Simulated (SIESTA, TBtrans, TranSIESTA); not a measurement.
# Green-function transport: Mo chain with two Cu atoms in line, part 2 of 4

Aim: the current through Mo chain with two Cu atoms in line as the bias grows, with the potential solved under bias. The current runs along the third cell vector; the first and last atoms are layers of the leads.

SIESTA 5.4.2, TranSIESTA 5.4.2 and TBtrans 5.4.2; LDA, numerical atomic orbitals (SZP), PseudoDojo norm-conserving files converted to PSML; Green functions with half-infinite leads (the session's first sound run).

So far. Step 2 (The electrode): SIESTA lists orbital radii in bohr. The longest on the lead's atoms, 7.67 bohr, is 4.06 Å, so two such orbitals overlap up to 8.12 Å; the nearest atoms of layers two apart are 11.25 Å apart. The projectors of the pseudopotentials let the Hamiltonian reach a little farther than the overlap. Step 3 (Self-consistent junction, 0 V): The open region is not held to a fixed charge; it ends 0.011 electron under neutrality, which is small.

## 4. Transmission at zero bias

This step: LDA, numerical atomic orbitals (SZP), PseudoDojo norm-conserving files converted to PSML; open system by non-equilibrium Green functions (TBtrans 5.4.2).

T(E) comes from the Green function of the saved Hamiltonian with both leads attached, energy by energy.

TBT.fdf

```
TS.Voltage 0 eV
%block TBT.k
  1 0 0 0.0
  0 1 0 0.0
  0 0 1 0.0
%endblock TBT.k
%block TBT.Contour.line
  from -2.0125 eV to 2.0125 eV
  delta 0.025 eV
  method mid-rule
%endblock TBT.Contour.line
TBT.T.Bulk true
TBT.DOS.Gf true
TBT.T.Eig 3
TBT.Elecs.Eta 0.0001 eV
TBT.DOS.A true
TBT.Current.Orb true
%include DEV.fdf
```

On the command line:

```console
OMP_NUM_THREADS=1 mpirun -n 2 tbtrans TBT.fdf > main.tbt0.out
```

The program printed:

```text
[set-up: chosen lines alone; mixer, timer, moment and ruler lines and repeats of a warning are left out throughout]
                           *  WELCOME TO TBtrans  *
reinit: Reading from file TBT.fdf
reinit: System Label: DEV
tbt: Number of transport k-points = 1
tbt: Electronic temperature (reference)             =  300.0000 K
tbt: No applied bias
tbt:           >> Electrodes <<
tbt: >> Left
tbt:   Chemical shift                               =    0.000000 eV
tbt:   Electronic temperature                       =  300.000000 K
tbt:   Electrode self-energy imaginary Eta          =  0.1000E-03 eV
tbt: >> Right
tbt:   Chemical shift                               =    0.000000 eV
tbt:   Electronic temperature                       =  300.000000 K
tbt:   Electrode self-energy imaginary Eta          =  0.1000E-03 eV
ts:              >> TBtrans contour <<
 Left principal cell is perfect!
 Right principal cell is perfect!
Region (6): [A]-device
  [ 5 -- 10 ]
  [ 1 -- 4 ]
  [ 5 -- 7 ]
  [ 11 -- 14 ]
  [ 8 -- 10 ]
Region (3): [TRI] device region
tbt: [memory] sum of electrode and sparse: 643.797 kB
tbt: Estimated file size of DEV.TBT.nc: 2.732 MB
[...]
Currents (ensure entire Fermi function window):
Left -> Right, V [V] / I [A]:  0.00000     V /  0.00000     A
Left -> Right, V [V] / P [W]:  0.00000     V /  0.00000     W
```

Run time: 2.1 s. Hardware: 2 MPI ranks of Arm Neoverse V1, shared host; peak memory 0.19 GiB.

This step gave:

```
transmission at the Fermi level : 1.073
open channels of the lead       : 5.997
conductance                     : 1.073 G₀
thermopower                     : -0.9017 μV/K
```

One spin. The transmission by energy, zero at the Fermi level:

| energy (eV) | transmission |
| --- | --- |
| -2.000 | 1.40 |
| -1.800 | 0.351 |
| -1.600 | 0.628 |
| -1.500 | 1.26 |
| -1.400 | 1.22 |
| -1.200 | 1.12 |
| -1.000 | 1.06 |
| -0.800 | 1.03 |
| -0.600 | 1.02 |
| -0.400 | 1.03 |
| -0.200 | 1.05 |
| 0.000 | 1.07 |
| 0.200 | 1.10 |
| 0.400 | 1.13 |
| 0.600 | 1.15 |
| 0.800 | 1.18 |
| 1.000 | 1.21 |
| 1.200 | 1.25 |
| 1.400 | 1.31 |
| 1.600 | 1.41 |
| 1.800 | 1.60 |
| 2.000 | 2.02 |

Mulliken DOS an atom, one spin over height of the atomic layer and energy from the Fermi level.

Values in states/eV, 22 rows by 6 columns, each cell a mean:
```
0.65 0.70 0.41 0.41 0.70 0.65
0.58 0.59 0.32 0.32 0.59 0.58
0.53 0.55 0.27 0.27 0.55 0.53
1.09 0.68 0.24 0.24 0.68 1.09
2.30 1.08 0.23 0.23 1.08 2.30
1.93 1.21 0.22 0.22 1.21 1.93
1.42 1.32 0.21 0.21 1.32 1.42
0.92 1.45 0.21 0.21 1.45 0.92
0.52 1.61 0.22 0.22 1.61 0.52
0.26 1.80 0.22 0.22 1.80 0.26
0.25 2.02 0.23 0.23 2.02 0.25
0.63 2.18 0.25 0.25 2.18 0.63
1.39 2.15 0.26 0.26 2.15 1.39
2.02 1.81 0.27 0.27 1.81 2.02
1.86 1.28 0.28 0.28 1.28 1.86
0.60 0.73 0.28 0.28 0.73 0.60
0.55 0.66 0.31 0.31 0.66 0.55
0.62 0.64 0.35 0.35 0.64 0.62
0.69 0.65 0.41 0.41 0.65 0.69
0.71 0.72 0.58 0.58 0.72 0.71
0.59 0.44 0.80 0.80 0.44 0.59
0.67 0.82 1.93 1.93 0.82 0.67
```
Columns: height of the atomic layer (Å) from 10.1 to 21.4; rows upwards: energy from the Fermi level (eV) from -2 to 2.

One spin. Table of open channels of the lead by energy, zero at the Fermi level:

energy (eV), open channels of the lead and a bar from the least value:
```
   -2.000       3.00 
   -1.900       3.00 
   -1.800       3.00 
   -1.700       3.00 
   -1.600       3.00 
   -1.500       4.00 ##########
   -1.400       4.00 ##########
   -1.300       4.00 ##########
   -1.200       4.00 ##########
   -1.100       4.00 ##########
   -1.000       4.00 ##########
   -0.900       4.00 ##########
   -0.800       4.00 ##########
   -0.700       5.99 ##############################
   -0.600       6.00 ##############################
   -0.500       6.00 ##############################
   -0.400       6.00 ##############################
   -0.300       6.00 ##############################
   -0.200       6.00 ##############################
   -0.100       6.00 ##############################
    0.000       6.00 ##############################
    0.100       6.00 ##############################
    0.200       6.00 ##############################
    0.300       6.00 ##############################
    0.400       6.00 ##############################
    0.500       6.00 ##############################
    0.600       6.00 ##############################
    0.700       6.00 ##############################
    0.800       6.00 ##############################
    0.900       6.00 ##############################
    1.000       6.00 ##############################
    1.100       6.00 ##############################
    1.200       6.00 ##############################
    1.300       5.99 ##############################
    1.400       4.00 ##########
    1.500       4.00 ##########
    1.600       4.00 ##########
    1.700       4.00 ##########
    1.800       4.00 ##########
    1.900       4.00 ##########
    2.000       4.00 ##########
```

The density of states, device has structure finer than the step of the table below, so its rows give means over 0.1 eV, whole bins alone (the curve runs from -2 to 2 eV). Peaks (eV: height): -1.88: 6.36, -1.55: 4.35, -0.45: 8.32, 1.20: 7.31.

One spin; device region. Table of density of states, device by energy, zero at the Fermi level; means over each step:

| energy (eV) | density of states, device (states/eV) |
| --- | --- |
| -1.9 | 5.22 |
| -1.8 | 3.57 |
| -1.7 | 3.65 |
| -1.6 | 3.99 |
| -1.5 | 3.91 |
| -1.4 | 3.54 |
| -1.3 | 3.36 |
| -1.2 | 3.24 |
| -1.1 | 3.14 |
| -1.0 | 3.05 |
| -0.9 | 2.96 |
| -0.8 | 3.09 |
| -0.7 | 5.87 |
| -0.6 | 7.46 |
| -0.5 | 8.19 |
| -0.4 | 8.24 |
| -0.3 | 7.77 |
| -0.2 | 6.99 |
| -0.1 | 6.16 |
| 0.0 | 5.45 |
| 0.1 | 4.94 |
| 0.2 | 4.65 |
| 0.3 | 4.54 |
| 0.4 | 4.59 |
| 0.5 | 4.76 |
| 0.6 | 5.03 |
| 0.7 | 5.37 |
| 0.8 | 5.76 |
| 0.9 | 6.20 |
| 1.0 | 6.66 |
| 1.1 | 7.08 |
| 1.2 | 7.28 |
| 1.3 | 6.46 |
| 1.4 | 2.85 |
| 1.5 | 2.64 |
| 1.6 | 2.74 |
| 1.7 | 2.87 |
| 1.8 | 3.07 |
| 1.9 | 3.38 |

The eigenchannel transmission by energy, zero at the Fermi level:

| energy (eV) | channel 1 | channel 2 | channel 3 |
| --- | --- | --- | --- |
| -2.000 | 0.903 | 0.248 | 0.248 |
| -1.900 | 0.206 | 0.206 | 0.00282 |
| -1.800 | 0.174 | 0.174 | 0.00175 |
| -1.700 | 0.151 | 0.151 | 0.0360 |
| -1.600 | 0.363 | 0.133 | 0.133 |
| -1.500 | 1.000 | 0.119 | 0.119 |
| -1.400 | 0.976 | 0.108 | 0.108 |
| -1.300 | 0.942 | 0.0988 | 0.0988 |
| -1.200 | 0.913 | 0.0917 | 0.0917 |
| -1.100 | 0.892 | 0.0860 | 0.0860 |
| -1.000 | 0.877 | 0.0813 | 0.0813 |
| -0.900 | 0.868 | 0.0775 | 0.0775 |
| -0.800 | 0.864 | 0.0744 | 0.0744 |
| -0.700 | 0.864 | 0.0719 | 0.0719 |
| -0.600 | 0.868 | 0.0700 | 0.0700 |
| -0.500 | 0.875 | 0.0685 | 0.0685 |
| -0.400 | 0.885 | 0.0674 | 0.0674 |
| -0.300 | 0.896 | 0.0667 | 0.0667 |
| -0.200 | 0.909 | 0.0664 | 0.0664 |
| -0.100 | 0.921 | 0.0665 | 0.0665 |
| 0.000 | 0.934 | 0.0670 | 0.0670 |
| 0.100 | 0.947 | 0.0678 | 0.0678 |
| 0.200 | 0.958 | 0.0691 | 0.0691 |
| 0.300 | 0.968 | 0.0708 | 0.0708 |
| 0.400 | 0.977 | 0.0731 | 0.0731 |
| 0.500 | 0.985 | 0.0759 | 0.0759 |
| 0.600 | 0.991 | 0.0795 | 0.0795 |
| 0.700 | 0.995 | 0.0839 | 0.0839 |
| 0.800 | 0.998 | 0.0892 | 0.0892 |
| 0.900 | 1.000 | 0.0958 | 0.0958 |
| 1.000 | 1.000 | 0.104 | 0.104 |
| 1.100 | 0.998 | 0.114 | 0.114 |
| 1.200 | 0.996 | 0.126 | 0.126 |
| 1.300 | 0.992 | 0.141 | 0.141 |
| 1.400 | 0.986 | 0.161 | 0.161 |
| 1.500 | 0.980 | 0.186 | 0.186 |
| 1.600 | 0.972 | 0.219 | 0.219 |
| 1.700 | 0.963 | 0.264 | 0.264 |
| 1.800 | 0.953 | 0.325 | 0.325 |
| 1.900 | 0.941 | 0.413 | 0.413 |
| 2.000 | 0.929 | 0.545 | 0.545 |

The conductance is 1.07 G0. The largest eigenchannels at the Fermi level pass 0.93, 0.067 and 0.067. By hand: With G0 = 2e²/h = 77.48 µS, G = 1.07 × 77.48 µS = 83.1 µS, a resistance of 12.0 kΩ. Mott's formula S = −(π²k²T/3e) d ln T/dE has the factor 7.33 µV/K × eV at 300 K; T(−0.05 eV) = 1.067 and T(+0.05 eV) = 1.080 give a slope of 0.123 per eV and S ≈ -0.905 µV/K, against -0.902 from the full integral.

(Part 2 of 4 ends here.)

[Logs are printed without paths, hosts, clocks, repeated set-up lines and the standing remarks that a program may print on its own settings, such as how far it seeks lower states.]

[Hosts, paths, dates, database ids (printed as entryN), source tags and the programs' standing remarks are cut or masked in the printed files.]

[The hand estimate by Mott's formula is printed only where it lies within 25 % of the full integral.]
